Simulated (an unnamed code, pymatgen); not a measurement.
**Indexing a powder pattern**

The list is the powder pattern of one crystalline phase, taken with neutrons of λ = 1 Å. It contains Sr and V. Its calculated density is 3.81 g/cm³.

Simulated with pymatgen: kinematic powder neutron diffraction, constant wavelength, bound coherent scattering lengths of natural elements, Lorentz factor 1/(sin² θ cos θ), nuclear scattering alone; no thermal factor. Listed are lines of intensity 2 or more between 0° and 95°.

```csv
2θ (°),I
14.645,100.0
20.768,81.1
25.507,45.2
29.536,20.6
33.117,82.8
36.383,56.0
42.261,21.4
44.960,59.6
47.537,34.9
50.012,39.8
52.401,9.9
54.715,34.4
56.965,51.9
61.303,5.8
63.404,54.9
65.468,31.6
67.498,25.1
69.499,19.4
71.474,46.5
73.426,18.1
77.275,17.0
79.177,25.7
81.066,48.4
82.946,26.1
86.685,56.4
88.548,29.7
92.272,7.2
94.136,35.3
```

Find the lattice, the cell and the symmetry.

Take 1/d² = (2 sin θ/λ)² for each line. The values are whole multiples N of one number, 0.064977 Å⁻², so the metric is cubic with N = h² + k² + l².

| 2θ (°) | 1/d² (Å⁻²) | N | hkl | a = d√N (Å) |
| --- | --- | --- | --- | --- |
| 14.645 | 0.06498 | 1 | 100 | 3.9230 |
| 20.768 | 0.12995 | 2 | 110 | 3.9230 |
| 25.507 | 0.19493 | 3 | 111 | 3.9230 |
| 29.536 | 0.25991 | 4 | 200 | 3.9230 |
| 33.117 | 0.32489 | 5 | 210 | 3.9230 |
| 36.383 | 0.38986 | 6 | 211 | 3.9230 |
| 42.261 | 0.51982 | 8 | 220 | 3.9230 |
| 44.960 | 0.58480 | 9 | 221, 300 | 3.9230 |
| 47.537 | 0.64977 | 10 | 310 | 3.9230 |
| 50.012 | 0.71475 | 11 | 311 | 3.9230 |
| 52.401 | 0.77974 | 12 | 222 | 3.9230 |
| 54.715 | 0.84471 | 13 | 320 | 3.9230 |
| 56.965 | 0.90970 | 14 | 321 | 3.9230 |
| 61.303 | 1.03964 | 16 | 400 | 3.9230 |
| 63.404 | 1.10461 | 17 | 322, 410 | 3.9230 |
| 65.468 | 1.16960 | 18 | 411, 330 | 3.9230 |
| 67.498 | 1.23457 | 19 | 331 | 3.9230 |
| 69.499 | 1.29955 | 20 | 420 | 3.9230 |
| 71.474 | 1.36453 | 21 | 421 | 3.9230 |
| 73.426 | 1.42949 | 22 | 332 | 3.9230 |
| 77.275 | 1.55946 | 24 | 422 | 3.9230 |
| 79.177 | 1.62445 | 25 | 430, 500 | 3.9230 |
| 81.066 | 1.68941 | 26 | 431, 510 | 3.9230 |
| 82.946 | 1.75439 | 27 | 511, 333 | 3.9230 |
| 86.685 | 1.88435 | 29 | 432, 520 | 3.9230 |
| 88.548 | 1.94932 | 30 | 521 | 3.9230 |
| 92.272 | 2.07929 | 32 | 440 | 3.9230 |
| 94.136 | 2.14425 | 33 | 522, 441 | 3.9230 |

Cell: a = 3.9230 Å; volume 60.4 Å³.

In the true structure no condition holds for general hkl: the lattice is primitive. The space group sets no further condition on zones or rows. Absences alone leave P23, Pm-3, P432, P-43m and Pm-3m; intensities must choose among them.

The cell's mass is ρV/1.6605 = 139 u, which 1 × SrV (138.56 u each) matches.

Structure used (SrV, Pm-3m (no. 221)):

| site | atom | x | y | z |
| --- | --- | --- | --- | --- |
| 1b | Sr | 1/2 | 1/2 | 1/2 |
| 1a | V | 0 | 0 | 0 |

The structure is made up (other elements in a known structure type) and was relaxed with DFT (PBEsol) in that symmetry; it need not be stable.

Wall times of the underlying runs (SrV), all on 4 threads of Arm Neoverse V1, shared host:

| program | run | level | atoms | k-mesh | cutoff | wall time |
| --- | --- | --- | --- | --- | --- | --- |
| pymatgen | neutron powder pattern | – | – | – | – | 1.4 s |
| unnamed code | cell relaxation | PBEsol, spin-polarised | 2 | 7×7×7 | 420 eV | 2 s |

[Logs are printed without paths, hosts, clocks, repeated set-up lines and the standing remarks that a program may print on its own settings, such as how far it seeks lower states.]

[A formula made up here can match a known compound.]
